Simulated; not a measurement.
# The arsenene bilayer (AB) between two gates

Aim: screening and gap of the neutral arsenene bilayer (AB) between oppositely charged gates.

Main program and level: unnamed code; plane-wave DFT, PBE-D3(BJ), built-in PAW, in the first sound run; inputs show where later runs differ.

Most raw output is cut from this account.

## Step 1: The starting structure

The cell holds 4 atoms: 4 As. Its edges and angles: a = 3.610 Å, b = 3.610 Å, c = 42.600 Å, α = 90.0°, β = 90.0°, γ = 120.0°. Regions: layer 1: arsenene, 2 atoms (2 As); layer 2: arsenene, 2 atoms (2 As). Vacuum lies along c.

## Step 2: Relaxation

The starting cell is a guess, so the in-plane lattice and the atoms are relaxed first, with the slab cut off from its images along the normal.

The input, input.yaml:

```yaml
crystal:
  lattice:
    - [3.61, 0.0, 0.0]
    - [-1.805, 3.1263517077, 0.0]
    - [0.0, 0.0, 42.6000000002]
  atoms:
    - { symbol: As, position: [0.6666666667, 0.3333333333, 0.4319248826] }
    - { symbol: As, position: [0.3333333333, 0.6666666667, 0.4647887324] }
    - { symbol: As, position: [0.0, 0.0, 0.5352112676] }
    - { symbol: As, position: [0.6666666667, 0.3333333333, 0.5680751174] }
  periodic: [true, true, false]
kpoints:
  mp_grid: { grid: [12, 12, 1] }
hamiltonian:
  xc: pbe
  dispersion: d3bj
scf:
  occupations: { method: fermi_dirac, width: 0.05 }
  convergence: { dr2_threshold: 1.0e-09 }
relax:
  f_tol: 0.004
  max_steps: 90
  cell: {}
output:
  write_potential: true
  write_density: true
  volumetric_format: npy
```

Launch:

```sh
$ dft run input.yaml --threads 8 --pin off --max-ram 16384MiB --backend cpu --events-out ev --progress --plain --runs-dir out
```

It took 19 s on 8 threads of Arm Neoverse V2, shared host; peak memory 1.3 GiB.

The steps of the relaxation:

```
step  energy less that of the first step (eV)  largest force component (eV/Å)  volume (Å³)
   1                                   0.0000                          0.2460       480.79
   2                                  -0.0238                          0.1289       480.01
   3                                  -0.0419                          0.0322       483.44
   4                                  -0.0385                          0.1578       492.90
   5                                  -0.0550                          0.0347       498.29
   6                                  -0.0560                          0.0089       496.87
   7                                  -0.0560                          0.0002       496.69
  8*                                  -0.0565                          0.0002       496.69
```

Relaxation steps marked * repeat the geometry before them on a plane-wave basis chosen anew for their cell, so energy and pressure can jump there. Relaxation step 4 was tried and not accepted.

The run keeps the 12 symmetry operations that it works with, so distortions that break them were not tested.

```
cell as run  before  after  change
      a (Å)   3.610  3.669  +1.6 %
      b (Å)   3.610  3.669  +1.6 %
```

The atoms that moved most (Å, along periodic axes as changes of fractional coordinates times the final cell, across vacuum about the mean position):

```
atom     dx     dy      dz  length
 As4  0.000  0.000  -0.438   0.438
 As1  0.000  0.000   0.438   0.438
 As2  0.000  0.000   0.383   0.383
 As3  0.000  0.000  -0.383   0.383
```

The relaxed structure:

```cif
data_structure
_symmetry_space_group_name_H-M 'P 1'
_symmetry_Int_Tables_number 1
_cell_length_a 3.6692
_cell_length_b 3.6692
_cell_length_c 42.6000
_cell_angle_alpha 90.000
_cell_angle_beta 90.000
_cell_angle_gamma 120.000
_cell_volume 496.69
loop_
_atom_site_label
_atom_site_type_symbol
_atom_site_fract_x
_atom_site_fract_y
_atom_site_fract_z
_atom_site_occupancy
As1 As 0.66667 0.33333 0.44220 1
As2 As 0.33333 0.66667 0.47379 1
As3 As 0.00000 0.00000 0.52621 1
As4 As 0.66667 0.33333 0.55780 1
```

This step gave:

| Item | Value |
| --- | --- |
| energy at zero smearing | -19425.6567 eV |

The lattice constant a goes from 3.610 to 3.669 Å.

## Step 3: Gated layer, displacement field 0, start network

The slab is cut off from its images along the normal. Two sheets of opposite charge stand for the gates, so the stack stays neutral in a displacement field; barriers ahead of the sheets keep electrons from leaking to them. The uncharged case sets the zero.

The cell differs from the one that the last finished run ended in (c 42.600 → 40.725 Å).

The input, input.yaml:

```yaml
crystal:
  lattice:
    - [3.669222623, 0.0, 0.0]
    - [-1.8346113115, 3.1776400037, 0.0]
    - [0.0, 0.0, 40.7245471006]
  atoms:
    - { symbol: As, position: [0.6666666667, 0.3333333333, 0.4395383442] }
    - { symbol: As, position: [0.3333333333, 0.6666666667, 0.4725795287] }
    - { symbol: As, position: [0.0, 0.0, 0.5274204713] }
    - { symbol: As, position: [0.6666666667, 0.3333333333, 0.5604616558] }
  periodic: [true, true, false]
  symmetry: { detect: true }
kpoints:
  mp_grid: { grid: [48, 48, 1] }
  band_path:
    path: [[0, 0, 0], [0.5, 0, 0], [0.33333333, 0.33333333, 0], [0, 0, 0]]
    npoints: 16
hamiltonian:
  xc: pbe
  dispersion: d3bj
scf:
  occupations: { method: fermi_dirac, width: 0.02585 }
  convergence: { dr2_threshold: 1.0e-10 }
output:
  forces: true
  eigenvalues: true
  dos: { projected: true, e_range: [-3, 3], de: 0.01 }
  write_potential: true
  write_density: true
  volumetric_format: npy
  elf: true
external_charges:
  - { charge: 0, barrier: 10, axis: 3, height: 26.325, sigma: 0.25 }
  - { charge: 0, barrier: 10, axis: 3, height: 14.4, sigma: 0.25 }
```

Wall time 57 s (8 threads); peak memory 2.8 GiB; 7.4 min of CPU time.

Numbers from this step:

```yaml
energy_at_zero_smearing: -19425.6499 eV
gap_along_the_path: 0.1024 eV
smallest_direct_gap_along_the_path: 0.5950 eV
gap_the_smaller_of_path_and_mesh: 0.09644 eV
potential_beyond_the_upper_barrier_and_gate_less_the_barrier_from_the_fermi_level: 4.071 eV
```

Running mean over a fixed 2.7 Å (it still follows the layers) of the planar mean; beyond a gate it holds the 10 eV model barrier. Table of electron's electrostatic potential energy less the Fermi level by z:

```
z (Å)  electron's electrostatic potential energy less the Fermi level (eV)
    4                                                                 14.1
    6                                                                 14.1
    8                                                                 14.1
   10                                                                 14.1
   12                                                                 14.1
   14                                                                 10.6
   16                                                                 3.05
   18                                                                -2.90
   20                                                                -2.34
   22                                                                -3.63
   24                                                                 1.15
   26                                                                 7.83
   28                                                                 14.0
   30                                                                 14.1
   32                                                                 14.1
   34                                                                 14.1
   36                                                                 14.1
```

The density of states has structure finer than the step of the table below, so its rows give means over 0.1 eV, whole bins alone (the curve runs from -3 to 2.04 eV). Peaks (eV: height): -2.91: 6.00, -1.95: 7.53, 0.80: 3.96, 0.92: 5.05, 1.41: 5.01, 1.66: 5.94, 2.01: 4.64.

Density of states against energy, zero at the Fermi level of the run, which the smearing sets inside the gap; means over each step:

```
energy (eV)  density of states (states/eV a cell)
       -2.9                                  4.82
       -2.8                                  3.05
       -2.7                                  2.37
       -2.6                                  2.22
       -2.5                                  2.03
       -2.4                                  2.03
       -2.3                                  2.06
       -2.2                                  2.12
       -2.1                                  2.64
       -2.0                                  3.37
       -1.9                                  3.29
       -1.8                                  2.70
       -1.7                                  1.94
       -1.6                                  1.82
       -1.5                                  1.64
       -1.4                                  1.54
       -1.3                                  1.06
       -1.2                                 0.777
       -1.1                                 0.628
       -1.0                                 0.540
       -0.9                                 0.474
       -0.8                                 0.434
       -0.7                                 0.398
       -0.6                                 0.371
       -0.5                                 0.345
       -0.4                                 0.386
       -0.3                                 0.398
       -0.2                                 0.454
       -0.1                                 0.737
        0.0                                0.0308
        0.1                                 0.767
        0.2                                 0.993
        0.3                                  1.00
        0.4                                 0.888
        0.5                                 0.904
        0.6                                 0.998
        0.7                                  1.73
        0.8                                  3.28
        0.9                                  3.65
        1.0                                  3.38
        1.1                                  3.03
        1.2                                  1.75
        1.3                                  2.89
        1.4                                  4.05
        1.5                                  3.25
        1.6                                  4.79
        1.7                                  5.28
        1.8                                  3.67
        1.9                                  2.98
```

Projected DOS per atom over height of the atomic layer and energy from the Fermi level. Layers: As As As As from below.

Ten even steps from '_' (0.07 states/eV) to '@' (1.32 states/eV), each cell a mean:
```
##====##
%%####%%
**++++**
==----==
**++++**
++----++
..____..
..____..
________
________
________
________
________
________
........
--....--
==----==
##====##
==----==
--------
==----==
@@****@@
```
Columns: height of the atomic layer (Å) from 17.9 to 22.8 (not evenly spaced); rows upwards: energy from the Fermi level (eV) from -2.98 to 2.02.

Electronic bands along the path, in eV, zero at the Fermi level of the run, which the smearing sets inside the gap:

```
  point  band 27  band 28  band 29  band 30  band 31  band 32  band 33  band 34
      Γ    -1.72    -1.53    -1.53    -0.46     0.14     1.41     1.41     2.02
halfway    -3.01    -2.39    -2.21    -1.34     0.46     1.77     2.20     2.47
      M    -3.74    -3.43    -3.05    -1.92     0.25     1.06     1.66     2.15
halfway    -4.20    -4.06    -2.83    -2.02     0.72     1.82     1.86     2.94
      K    -3.97    -3.37    -3.37    -2.65     1.19     1.19     2.25     4.03
halfway    -3.69    -3.54    -2.00    -1.04     0.88     1.88     2.34     2.56
      Γ    -1.72    -1.53    -1.53    -0.46     0.14     1.41     1.41     2.02
```

Electrostatic potential energy in the ca plane at fractional y = 0.333, with atoms of As within 0.2 Å of it. With pseudopotentials it is smooth inside the atoms' cores, unlike the true potential.

Ten even steps from '0' (-21 eV) to '9' (10 eV), each cell a mean:
```
99999998766666531124555665554211456666678999
99999998766665301202556666541021046666678999
99999998766665218930456666540497035666678999
99999998766665218930456666540498035666678999
99999998766665302302556666541032046666678999
99999998766666531024555665553101356666678999
99999998766666654444445555444445566666678999
99999998766666665554334554334556666666678999
99999998766666666554334554334556666666678999
99999998766666655554445555444555566666678999
```
Columns run along c (16.0 Å, from fractional 0.29 to 0.68 of the cell; values clipped at the 3rd and 97th percentile), rows up along a (3.7 Å). Atoms in or near the plane, at fractional coordinates: As at (0.44, 0.67), As at (0.56, 0.67).

ELF in the ca plane at fractional y = 0.333, with atoms of As within 0.2 Å of it. It is the smooth field of the valence electrons, not physical close to the nuclei.

Ten even steps from '0' (0.00) to '9' (0.89), each cell a mean:
```
00000000001357887666542112456667887521000000
00000000013689986566521001356556899852100000
00000000014799973245420000245324899964100000
00000000014799973235420000245324799974100000
00000000013689985456521001256546899853100000
00000000001368887666532112456667887531000000
00000000000123555566554224556655543200000000
00000000000000112345555335555432100000000000
00000000000000011245565335655421100000000000
00000000000012445556554224556555432100000000
```
Columns run along c (16.0 Å, from fractional 0.29 to 0.68 of the cell), rows up along a (3.7 Å). Atoms in or near the plane, at fractional coordinates: As at (0.44, 0.67), As at (0.56, 0.67).

Valence density in the ca plane at fractional y = 0.333, with atoms of As within 0.2 Å of it. It is the smooth field of the valence electrons, not physical close to the nuclei.

Values in e/Å³, 6 rows by 16 columns, each cell a mean:
```
 0  0  0  0  0  0  1  0  0  0  1  1  0  0  0  0
 0  0  0  0  0  3 12  0  0  0  4 11  0  0  0  0
 0  0  0  0  0  2  7  0  0  0  3  7  0  0  0  0
 0  0  0  0  0  0  1  0  0  0  0  0  0  0  0  0
 0  0  0  0  0  0  0  0  0  0  0  0  0  0  0  0
 0  0  0  0  0  0  0  0  0  0  0  0  0  0  0  0
```
Columns run along c (16.0 Å, from fractional 0.29 to 0.68 of the cell), rows up along a (3.7 Å). Atoms in or near the plane, at fractional coordinates: As at (0.44, 0.67), As at (0.56, 0.67).

The gap, the smaller of path and mesh, is 0.096 eV.

## Step 4: Gated layer, displacement field 0.905 V/nm

Edit input.yaml of step 3 so:

```diff
@@ -26,3 +26,2 @@
   eigenvalues: true
-  dos: { projected: true, e_range: [-3, 3], de: 0.01 }
   write_potential: true
@@ -30,5 +29,6 @@
   volumetric_format: npy
-  elf: true
 external_charges:
   - { charge: 0, barrier: 10, axis: 3, height: 26.325, sigma: 0.25 }
+  - { charge: -0.00583, axis: 3, height: 27.825, sigma: 0.5 }
   - { charge: 0, barrier: 10, axis: 3, height: 14.4, sigma: 0.25 }
+  - { charge: 0.00583, axis: 3, height: 12.9, sigma: 0.5 }
```

It took 61 s on 8 threads; peak memory 2.8 GiB; 8 min of CPU time.

Numbers from this step:

| Item | Value |
| --- | --- |
| energy at zero smearing | -19425.6481 eV |
| smallest direct gap along the path | 0.5954 eV |
| gap, the smaller of path and mesh | 0.09648 eV |
| potential beyond the upper barrier and gate, less the barrier, from the Fermi level | 4.416 eV |

Electronic bands along the path, in eV, zero at the Fermi level of the run, which the smearing sets inside the gap:

```
  point  band 27  band 28  band 29  band 30  band 31  band 32  band 33  band 34
      Γ    -1.72    -1.53    -1.53    -0.46     0.14     1.41     1.41     2.02
halfway    -3.01    -2.39    -2.21    -1.34     0.46     1.77     2.20     2.47
      M    -3.74    -3.43    -3.05    -1.92     0.25     1.06     1.66     2.15
halfway    -4.20    -4.06    -2.83    -2.02     0.72     1.82     1.86     2.94
      K    -3.97    -3.37    -3.36    -2.65     1.19     1.20     2.25     4.02
halfway    -3.69    -3.54    -2.00    -1.04     0.88     1.88     2.34     2.56
      Γ    -1.72    -1.53    -1.53    -0.46     0.14     1.41     1.41     2.02
```

The gap, the smaller of path and mesh, is 0.096 eV.

## Step 5: Gated layer, displacement field 1.81 V/nm

Edit input.yaml of step 4 so:

```diff
@@ -31,4 +31,4 @@
   - { charge: 0, barrier: 10, axis: 3, height: 26.325, sigma: 0.25 }
-  - { charge: -0.00583, axis: 3, height: 27.825, sigma: 0.5 }
+  - { charge: -0.011659, axis: 3, height: 27.825, sigma: 0.5 }
   - { charge: 0, barrier: 10, axis: 3, height: 14.4, sigma: 0.25 }
-  - { charge: 0.00583, axis: 3, height: 12.9, sigma: 0.5 }
+  - { charge: 0.011659, axis: 3, height: 12.9, sigma: 0.5 }
```

Elapsed: 60 s, on 8 threads; peak memory 2.8 GiB.

Electronic bands along the path, in eV, zero at the Fermi level of the run, which the smearing sets inside the gap:

```
  point  band 27  band 28  band 29  band 30  band 31  band 32  band 33  band 34
      Γ    -1.72    -1.53    -1.53    -0.46     0.14     1.41     1.41     2.02
halfway    -3.01    -2.39    -2.21    -1.34     0.47     1.77     2.20     2.47
      M    -3.74    -3.43    -3.05    -1.92     0.25     1.06     1.66     2.15
halfway    -4.20    -4.06    -2.83    -2.02     0.72     1.82     1.86     2.95
      K    -3.97    -3.37    -3.36    -2.65     1.18     1.20     2.25     4.01
halfway    -3.69    -3.54    -2.00    -1.04     0.88     1.88     2.34     2.56
      Γ    -1.72    -1.53    -1.53    -0.46     0.14     1.41     1.41     2.02
```

The gap, the smaller of path and mesh, is 0.097 eV.

## Step 6: Gated layer, displacement field 2.71 V/nm

Edit input.yaml of step 5 so:

```diff
@@ -31,4 +31,4 @@
   - { charge: 0, barrier: 10, axis: 3, height: 26.325, sigma: 0.25 }
-  - { charge: -0.011659, axis: 3, height: 27.825, sigma: 0.5 }
+  - { charge: -0.017489, axis: 3, height: 27.825, sigma: 0.5 }
   - { charge: 0, barrier: 10, axis: 3, height: 14.4, sigma: 0.25 }
-  - { charge: 0.011659, axis: 3, height: 12.9, sigma: 0.5 }
+  - { charge: 0.017489, axis: 3, height: 12.9, sigma: 0.5 }
```

It took 59 s on 8 threads; peak memory 2.8 GiB; 7.8 min of CPU time.

The gap, the smaller of path and mesh, is 0.097 eV.

## Step 7: Gated layer, displacement field 3.62 V/nm

Edit input.yaml of step 6 so:

```diff
@@ -26,2 +26,3 @@
   eigenvalues: true
+  dos: { projected: true, e_range: [-3, 3], de: 0.01 }
   write_potential: true
@@ -29,6 +30,7 @@
   volumetric_format: npy
+  elf: true
 external_charges:
   - { charge: 0, barrier: 10, axis: 3, height: 26.325, sigma: 0.25 }
-  - { charge: -0.017489, axis: 3, height: 27.825, sigma: 0.5 }
+  - { charge: -0.023319, axis: 3, height: 27.825, sigma: 0.5 }
   - { charge: 0, barrier: 10, axis: 3, height: 14.4, sigma: 0.25 }
-  - { charge: 0.017489, axis: 3, height: 12.9, sigma: 0.5 }
+  - { charge: 0.023319, axis: 3, height: 12.9, sigma: 0.5 }
```

The job ended after 60 s (8 threads; peak memory 2.8 GiB; 7.9 min of CPU time).

Running mean over a fixed 2.7 Å (it still follows the layers) of the planar mean; beyond a gate it holds the 10 eV model barrier. Electron's electrostatic potential energy less the Fermi level against z:

```
z (Å)  electron's electrostatic potential energy less the Fermi level (eV)
    4                                                                 12.7
    6                                                                 12.7
    8                                                                 12.7
   10                                                                 12.7
   12                                                                 12.7
   14                                                                 9.60
   16                                                                 2.73
   18                                                                -2.93
   20                                                                -2.34
   22                                                                -3.62
   24                                                                 1.31
   26                                                                 8.56
   28                                                                 15.3
   30                                                                 15.5
   32                                                                 15.5
   34                                                                 15.5
   36                                                                 15.5
```

The gap, the smaller of path and mesh, is 0.097 eV.

## Step 8: Gated layer, displacement field -1.81 V/nm

Edit input.yaml of step 7 so:

```diff
@@ -33,4 +33,4 @@
   - { charge: 0, barrier: 10, axis: 3, height: 26.325, sigma: 0.25 }
-  - { charge: -0.023319, axis: 3, height: 27.825, sigma: 0.5 }
+  - { charge: 0.011659, axis: 3, height: 27.825, sigma: 0.5 }
   - { charge: 0, barrier: 10, axis: 3, height: 14.4, sigma: 0.25 }
-  - { charge: 0.023319, axis: 3, height: 12.9, sigma: 0.5 }
+  - { charge: -0.011659, axis: 3, height: 12.9, sigma: 0.5 }
```

Run time: 64 s. Hardware: 8 threads; peak memory 2.8 GiB.

The gap, the smaller of path and mesh, is 0.097 eV.

(Part 1 of 2 ends here.)

[Logs are printed without paths, hosts, clocks, repeated set-up lines and the standing remarks that a program may print on its own settings, such as how far it seeks lower states.]

[Hosts, paths, dates, database ids (printed as entryN), source tags and the programs' standing remarks are cut or masked in the printed files.]

[Maps of the electrostatic potential energy from the program leave out the sawtooth potential of an applied field or a dipole correction, so their vacuum need not be flat; planar profiles and work functions include it.]
